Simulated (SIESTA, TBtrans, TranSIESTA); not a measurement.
# Green-function transport: 5 atomic layers of ZnSe(001), Se-terminated, between Ag(100) leads, part 4 of 6

Which level of theory is enough for the transmission of 5 atomic layers of ZnSe(001), Se-terminated, between Ag(100) leads? The current runs along the third cell vector; the first and last atoms are layers of the leads.

SIESTA 5.4.2, TranSIESTA 5.4.2 and TBtrans 5.4.2; PBE, numerical atomic orbitals (DZP), PseudoDojo norm-conserving files converted to PSML; other levels are named step by step (the session's first sound run).

So far, transmission at the Fermi level: step 4 (transmission at zero bias, case PBE, DZP) 0.0664; step 6 (T(E) at 0 V, case energy shift 0.02 Ry) 0.0595; step 8 (T(E) at 0 V, case two zetas on s and p semicore shells) 0.0707.

## 9. The junction at zero bias, case basis DZ

This step: PBE, numerical atomic orbitals (DZ), PseudoDojo norm-conserving files converted to PSML; open system by non-equilibrium Green functions (TranSIESTA 5.4.2).

Changed here: basis DZ. A smaller basis is cheaper as a rule and a larger one more complete; the conductance shows what that is worth. The electrode was run again at this level first.

DEV.fdf

```
SystemLabel DEV
NumberOfAtoms 31
NumberOfSpecies 3
%block ChemicalSpeciesLabel
  1 47 Ag
  2 34 Se
  3 30 Zn
%endblock ChemicalSpeciesLabel
LatticeConstant 1.0 Ang
%block LatticeVectors
  4.150000 0.000000 0.000000
  0.000000 4.150000 0.000000
  0.000000 0.000000 34.072025
%endblock LatticeVectors
AtomicCoordinatesFormat Ang
%block AtomicCoordinatesAndAtomicSpecies
  0.000000 0.000000 1.037500 1
  2.075000 2.075000 1.037500 1
  2.075000 0.000000 3.112500 1
  0.000000 2.075000 3.112500 1
  0.000000 0.000000 5.187500 1
  2.075000 2.075000 5.187500 1
  2.075000 0.000000 7.262500 1
  0.000000 2.075000 7.262500 1
  0.000000 0.000000 9.337500 1
  2.075000 2.075000 9.337500 1
  2.075000 0.000000 11.412500 1
  0.000000 2.075000 11.412500 1
  0.000000 0.000000 13.186556 2
  2.075000 0.000000 14.592534 3
  2.075000 2.075000 15.998512 2
  0.000000 2.075000 17.404490 3
  0.000000 0.000000 18.810468 2
  2.075000 0.000000 20.584525 1
  0.000000 2.075000 20.584525 1
  0.000000 0.000000 22.659525 1
  2.075000 2.075000 22.659525 1
  2.075000 0.000000 24.734525 1
  0.000000 2.075000 24.734525 1
  0.000000 0.000000 26.809525 1
  2.075000 2.075000 26.809525 1
  2.075000 0.000000 28.884525 1
  0.000000 2.075000 28.884525 1
  0.000000 0.000000 30.959525 1
  2.075000 2.075000 30.959525 1
  2.075000 0.000000 33.034525 1
  0.000000 2.075000 33.034525 1
%endblock AtomicCoordinatesAndAtomicSpecies
XC.Functional GGA
XC.Authors PBE
PAO.BasisSize DZ
PAO.EnergyShift 0.01 Ry
PAO.SplitNorm 0.15
Mesh.Cutoff 300 Ry
ElectronicTemperature 300 K
Spin non-polarized
MaxSCFIterations 200
SCF.MustConverge true
SCF.DM.Tolerance 0.002
SCF.H.Tolerance 0.03 eV
TS.SCF.DM.Tolerance 0.0001
TS.SCF.H.Tolerance 2.205e-04 Ry
SCF.Mixer.Method Pulay
SCF.Mixer.Weight 0.05
SCF.Mixer.History 10
WriteMullikenPop 1
%block kgrid.MonkhorstPack
  6 0 0 0.0
  0 6 0 0.0
  0 0 2 0.0
%endblock kgrid.MonkhorstPack
%block TS.Elecs
  Left
  Right
%endblock TS.Elecs
%block TS.Elec.Left
  HS ELEC.TSHS
  DM-init bulk
  chemical-potential Left
  semi-inf-direction -A3
  electrode-position 1
  bulk true
  Eta 0.0001 eV
  Out-of-core true
  tbt.Out-of-core false
%endblock TS.Elec.Left
%block TS.Elec.Right
  HS ELEC.TSHS
  DM-init bulk
  chemical-potential Right
  semi-inf-direction +A3
  electrode-position end -1
  bulk true
  Eta 0.0001 eV
  Out-of-core true
  tbt.Out-of-core false
%endblock TS.Elec.Right
%block TS.ChemPots
  Left
  Right
%endblock TS.ChemPots
%block TS.ChemPot.Left
  mu V/2
  contour.eq
    begin
      C-Left
      T-Left
    end
%endblock TS.ChemPot.Left
%block TS.Contour.C-Left
  part circle
  from -150.0 eV + V/2 to -10 kT + V/2
  points 40
  method g-legendre
%endblock TS.Contour.C-Left
%block TS.Contour.T-Left
  part tail
  from prev to inf
  points 10
  method g-fermi
%endblock TS.Contour.T-Left
%block TS.ChemPot.Right
  mu -V/2
  contour.eq
    begin
      C-Right
      T-Right
    end
%endblock TS.ChemPot.Right
%block TS.Contour.C-Right
  part circle
  from -150.0 eV - V/2 to -10 kT - V/2
  points 40
  method g-legendre
%endblock TS.Contour.C-Right
%block TS.Contour.T-Right
  part tail
  from prev to inf
  points 10
  method g-fermi
%endblock TS.Contour.T-Right
TS.Elecs.Neglect.Principal true
TS.Contours.Eq.Pole 2.5 eV
%block TS.Contours.nEq
  neq
%endblock TS.Contours.nEq
%block TS.Contour.nEq.neq
  part line
  from -|V|/2 - 5 kT to |V|/2 + 5 kT
  delta 0.02 eV
  method mid-rule
%endblock TS.Contour.nEq.neq
Diag.ParallelOverK true
SaveElectrostaticPotential true
DM.UseSaveDM true
SolutionMethod transiesta
TS.Voltage 0 eV
TS.SCF.dQ.Converge false
TS.Contours.nEq.Eta 0.005 eV
```

Started as:

```sh
$ OMP_NUM_THREADS=1 mpirun -n 4 siesta DEV.fdf > dz.scf0.out
```

What it wrote:

```text
[...]
initatomlists: Number of atoms, orbitals, and projectors:     31   487   558
siesta: k-grid: Number of k-points = 46
ts: Voltage                                         =    0.0000 Volts
Attempting to read DM, EDM from TSDE file... Failed...
Attempting to read DM from file... Failed...
InitMesh: MESH = 48 x 48 x 360 = 829440
[...]
iscf     Eharris(eV)        E_KS(eV)     FreeEng(eV)     dDmax    Ef(eV) dHmax(eV)
[...]
ts-scf:   12  -153269.872597  -153269.895196  -153269.895196  0.001189 -1.556857  0.007020
[...]
ts-scf:   14  -153269.904163  -153269.903171  -153269.903171  0.000179 -1.556857  0.000429
ts-q:   278.604   152.560    -0.527   152.560    -0.648 -0.119E-01
ts-scf:   15  -153269.902976  -153269.903075  -153269.903075  0.000008 -1.556857  0.000212
[...]
SCF Convergence by DM+H criterion
max |DM_out - DM_in|         :     0.0000075379
max |H_out - H_in|      (eV) :     0.0002121380
     Q(TS) - Q(dev)          :    -0.0119290805
SCF cycle converged after 15 iterations
Total charge                  [Q]  :    581.98807
Excess charge                [dQ]  : -1.19291E-02
siesta:         Total = -130869.194996
siesta:         Fermi =      -1.556857
Job completed
```

Elapsed: 4.2 min, on 4 MPI ranks of Arm Neoverse V1, shared host; peak memory 1 GiB.

The open region is not held to a fixed charge; it ends 0.012 electron under neutrality, which is small.

## 10. T(E) at 0 V, case basis DZ

This step: PBE, numerical atomic orbitals (DZ), PseudoDojo norm-conserving files converted to PSML; open system by non-equilibrium Green functions (TBtrans 5.4.2).

TBT.fdf

```
TS.Voltage 0 eV
%block TBT.k
  12 0 0 0.0
  0 12 0 0.0
  0 0 1 0.0
%endblock TBT.k
%block TBT.Contour.line
  from -1.02 eV to 1.02 eV
  delta 0.04 eV
  method mid-rule
%endblock TBT.Contour.line
TBT.T.Bulk true
TBT.DOS.Gf true
TBT.T.Eig 0
TBT.Elecs.Eta 0.0001 eV
%include DEV.fdf
```

Started as:

```sh
$ OMP_NUM_THREADS=1 mpirun -n 4 tbtrans TBT.fdf > dz.tbt0.out
```

What it wrote:

```text
[set-up: chosen lines alone; mixer, timer, moment and ruler lines and repeats of a warning are left out throughout]
                           *  WELCOME TO TBtrans  *
reinit: Reading from file TBT.fdf
reinit: System Label: DEV
tbt: Number of transport k-points = 74
tbt: Electronic temperature (reference)             =  300.0000 K
tbt: No applied bias
tbt:           >> Electrodes <<
tbt: >> Left
tbt:   Chemical shift                               =    0.000000 eV
tbt:   Electronic temperature                       =  300.000000 K
[...]
tbt:   Electronic temperature                       =  300.000000 K
tbt:   Electrode self-energy imaginary Eta          =  0.1000E-03 eV
ts:              >> TBtrans contour <<
 Left principal cell is perfect!
 Right principal cell is perfect!
Region (15): [A]-device
  [ 9 -- 23 ]
  [ 1 -- 8 ]
  [ 9 -- 14 ]
  [ 24 -- 31 ]
  [ 17 -- 23 ]
Region (3): [TRI] device region
tbt: [memory] sum of electrode and sparse: 5.596 MB
tbt: Estimated file size of DEV.TBT.nc: 7.063 MB
[...]
Currents (ensure entire Fermi function window):
Left -> Right, V [V] / I [A]:  0.00000     V /  0.00000     A
Left -> Right, V [V] / P [W]:  0.00000     V /  0.00000     W
```

The job ended after 3.8 min (4 MPI ranks; peak memory 0.2 GiB).

One spin. The transmission by energy, zero at the Fermi level:

| energy (eV) | transmission |
| --- | --- |
| -1.000 | 0.110 |
| -0.920 | 0.179 |
| -0.840 | 0.182 |
| -0.800 | 0.132 |
| -0.720 | 0.108 |
| -0.600 | 0.0988 |
| -0.520 | 0.0958 |
| -0.440 | 0.0939 |
| -0.320 | 0.0924 |
| -0.240 | 0.0923 |
| -0.160 | 0.0927 |
| -0.040 | 0.0942 |
| 0.000 | 0.0949 |
| 0.040 | 0.0956 |
| 0.160 | 0.0987 |
| 0.240 | 0.101 |
| 0.320 | 0.104 |
| 0.440 | 0.110 |
| 0.520 | 0.114 |
| 0.600 | 0.119 |
| 0.720 | 0.130 |
| 0.800 | 0.139 |
| 0.920 | 0.154 |
| 1.000 | 0.162 |

The conductance is 0.0949 G0, 43 % over that of the case PBE, DZP. The thermopower is negative, since T(E) rises through the Fermi level. Per area that is a resistance of 0.0234 Ω µm².

## 11. The junction at zero bias, case functional LDA

This step: LDA, numerical atomic orbitals (DZP), PseudoDojo norm-conserving files converted to PSML; open system by non-equilibrium Green functions (TranSIESTA 5.4.2).

Changed here: functional LDA. The functional moves the levels of the channel against the Fermi level. The electrode was run again at this level first.

Edit DEV.fdf of step 9 so:

```diff
@@ -48,5 +48,5 @@
 %endblock AtomicCoordinatesAndAtomicSpecies
-XC.Functional GGA
-XC.Authors PBE
-PAO.BasisSize DZ
+XC.Functional LDA
+XC.Authors PW92
+PAO.BasisSize DZP
 PAO.EnergyShift 0.01 Ry
```

Started as:

```sh
$ OMP_NUM_THREADS=1 mpirun -n 4 siesta DEV.fdf > lda.scf0.out
```

What it wrote:

```text
[...]
initatomlists: Number of atoms, orbitals, and projectors:     31   586   558
siesta: k-grid: Number of k-points = 46
ts: Voltage                                         =    0.0000 Volts
Attempting to read DM, EDM from TSDE file... Failed...
Attempting to read DM from file... Failed...
InitMesh: MESH = 48 x 48 x 360 = 829440
[...]
iscf     Eharris(eV)        E_KS(eV)     FreeEng(eV)     dDmax    Ef(eV) dHmax(eV)
[...]
ts-scf:   11  -152836.420580  -152836.483932  -152836.483932  0.000849 -3.174760  0.104996
[...]
ts-scf:   13  -152836.542594  -152836.644729  -152836.644729  0.000614 -3.174760  0.002352
ts-q:   277.235   151.231     0.761   151.231     0.775  0.157E-02
ts-scf:   14  -152836.643046  -152836.643915  -152836.643915  0.000018 -3.174760  0.002027
[...]
SCF Convergence by DM+H criterion
max |DM_out - DM_in|         :     0.0000177377
max |H_out - H_in|      (eV) :     0.0020271152
     Q(TS) - Q(dev)          :     0.0015659883
SCF cycle converged after 14 iterations
Total charge                  [Q]  :    582.00157
Excess charge                [dQ]  :  1.56599E-03
siesta:         Total = -130875.671417
siesta:         Fermi =      -3.174760
Job completed
```

The job ended after 6.3 min (4 MPI ranks; peak memory 1.3 GiB).

The open region is not held to a fixed charge; it ends 0.0016 electron over neutrality, which is small.

## 12. Transmission at zero bias, case functional LDA

This step: LDA, numerical atomic orbitals (DZP), PseudoDojo norm-conserving files converted to PSML; open system by non-equilibrium Green functions (TBtrans 5.4.2).

TBT.fdf is that of step 10.

Started as:

```sh
$ OMP_NUM_THREADS=1 mpirun -n 4 tbtrans TBT.fdf > lda.tbt0.out
```

What it wrote:

```text
[set-up: chosen lines alone; mixer, timer, moment and ruler lines and repeats of a warning are left out throughout]
                           *  WELCOME TO TBtrans  *
reinit: Reading from file TBT.fdf
reinit: System Label: DEV
tbt: Number of transport k-points = 74
tbt: Electronic temperature (reference)             =  300.0000 K
tbt: No applied bias
tbt:           >> Electrodes <<
tbt: >> Left
tbt:   Chemical shift                               =    0.000000 eV
tbt:   Electronic temperature                       =  300.000000 K
[...]
tbt:   Electronic temperature                       =  300.000000 K
tbt:   Electrode self-energy imaginary Eta          =  0.1000E-03 eV
ts:              >> TBtrans contour <<
 Left principal cell is perfect!
 Right principal cell is perfect!
Region (15): [A]-device
  [ 9 -- 23 ]
  [ 1 -- 8 ]
  [ 9 -- 14 ]
  [ 24 -- 31 ]
  [ 17 -- 23 ]
Region (3): [TRI] device region
tbt: [memory] sum of electrode and sparse: 10.544 MB
tbt: Estimated file size of DEV.TBT.nc: 8.489 MB
[...]
Currents (ensure entire Fermi function window):
Left -> Right, V [V] / I [A]:  0.00000     V /  0.00000     A
Left -> Right, V [V] / P [W]:  0.00000     V /  0.00000     W
```

Wall time 6.3 min (4 MPI ranks); peak memory 0.23 GiB.

One spin. Transmission against energy, zero at the Fermi level:

energy (eV), transmission and a bar from the least value:
```
   -1.000      0.154 #######################
   -0.920      0.146 #####################
   -0.880      0.169 ############################
   -0.800      0.115 ###########
   -0.720      0.112 ##########
   -0.680      0.152 ######################
   -0.600      0.100 ######
   -0.520      0.092 ###
   -0.440      0.088 ##
   -0.320      0.084 #
   -0.240      0.082 
   -0.160      0.082 
   -0.040      0.082 
    0.000      0.082 
    0.040      0.082 
    0.160      0.086 #
    0.240      0.090 ###
    0.320      0.095 ####
    0.440      0.104 #######
    0.520      0.110 #########
    0.600      0.118 ############
    0.720      0.131 ################
    0.800      0.141 ###################
    0.920      0.160 #########################
    1.000      0.176 ##############################
```

The conductance is 0.0819 G0, 23 % over that of the case PBE, DZP. Per area that is a resistance of 0.0271 Ω µm².

## 13. Levels compared

This step: transmission of one junction over levels of basis, functional and code, with cost (SIESTA post-processed).

The levels are set side by side. They share one geometry, unless a row names other leads, so they differ by the settings that each row names.

Times from shared hosts. Ladder, by row:

| level | program | T at E_F, sum over listed spins | conductance (G0) | r.m.s. of T(E) from the first row | core-minutes, all zero-bias steps |
| --- | --- | --- | --- | --- | --- |
| PBE, DZP | TBtrans | 0.06642 | 0.0665 | 0 | 63.4 |
| energy shift 0.02 Ry | TBtrans | 0.05948 | 0.05956 | 0.01176 | 56.88 |
| two zetas on s and p semicore shells | TBtrans | 0.07068 | 0.07077 | 0.00864 | 100.1 |
| basis DZ | TBtrans | 0.09485 | 0.09493 | 0.02792 | 32.93 |
| functional LDA | TBtrans | 0.08177 | 0.08189 | 0.02454 | 52 |

1e-10 stands for smaller values and for energies where a level's lead has no channel. The transmission by energy, zero at the Fermi level:

| energy (eV) | PBE, DZP | energy shift 0.02 Ry | two zetas on s and p semicore shells | basis DZ | functional LDA |
| --- | --- | --- | --- | --- | --- |
| -1.000 | 0.136 | 0.166 | 0.133 | 0.110 | 0.154 |
| -0.960 | 0.161 | 0.139 | 0.160 | 0.149 | 0.136 |
| -0.920 | 0.128 | 0.108 | 0.152 | 0.179 | 0.146 |
| -0.840 | 0.111 | 0.101 | 0.102 | 0.182 | 0.136 |
| -0.760 | 0.124 | 0.0956 | 0.152 | 0.115 | 0.109 |
| -0.680 | 0.0865 | 0.0783 | 0.0949 | 0.104 | 0.152 |
| -0.600 | 0.0788 | 0.0715 | 0.0850 | 0.0988 | 0.100 |
| -0.520 | 0.0743 | 0.0672 | 0.0797 | 0.0958 | 0.0920 |
| -0.440 | 0.0712 | 0.0643 | 0.0762 | 0.0939 | 0.0875 |
| -0.360 | 0.0691 | 0.0622 | 0.0738 | 0.0928 | 0.0847 |
| -0.280 | 0.0676 | 0.0608 | 0.0721 | 0.0923 | 0.0829 |
| -0.200 | 0.0667 | 0.0599 | 0.0711 | 0.0924 | 0.0818 |
| -0.120 | 0.0663 | 0.0594 | 0.0706 | 0.0931 | 0.0814 |
| -0.040 | 0.0663 | 0.0594 | 0.0705 | 0.0942 | 0.0815 |
| 0.000 | 0.0664 | 0.0595 | 0.0707 | 0.0949 | 0.0818 |
| 0.040 | 0.0667 | 0.0597 | 0.0709 | 0.0956 | 0.0822 |
| 0.120 | 0.0675 | 0.0604 | 0.0718 | 0.0976 | 0.0834 |
| 0.200 | 0.0702 | 0.0634 | 0.0752 | 0.0999 | 0.0878 |
| 0.280 | 0.0733 | 0.0660 | 0.0783 | 0.103 | 0.0915 |
| 0.360 | 0.0781 | 0.0707 | 0.0838 | 0.106 | 0.0983 |
| 0.440 | 0.0828 | 0.0749 | 0.0888 | 0.110 | 0.104 |
| 0.520 | 0.0880 | 0.0796 | 0.0944 | 0.114 | 0.110 |
| 0.600 | 0.0938 | 0.0849 | 0.101 | 0.119 | 0.118 |
| 0.680 | 0.100 | 0.0909 | 0.108 | 0.124 | 0.126 |
| 0.760 | 0.108 | 0.0979 | 0.116 | 0.134 | 0.136 |
| 0.840 | 0.118 | 0.107 | 0.127 | 0.145 | 0.147 |
| 0.920 | 0.129 | 0.117 | 0.139 | 0.154 | 0.160 |
| 1.000 | 0.142 | 0.129 | 0.153 | 0.162 | 0.176 |

[end of part 4 of 6]

[Logs are printed without paths, hosts, clocks, repeated set-up lines and the standing remarks that a program may print on its own settings, such as how far it seeks lower states.]

[Hosts, paths, dates, database ids (printed as entryN), source tags and the programs' standing remarks are cut or masked in the printed files.]

[The hand estimate by Mott's formula is printed only where it lies within 25 % of the full integral.]
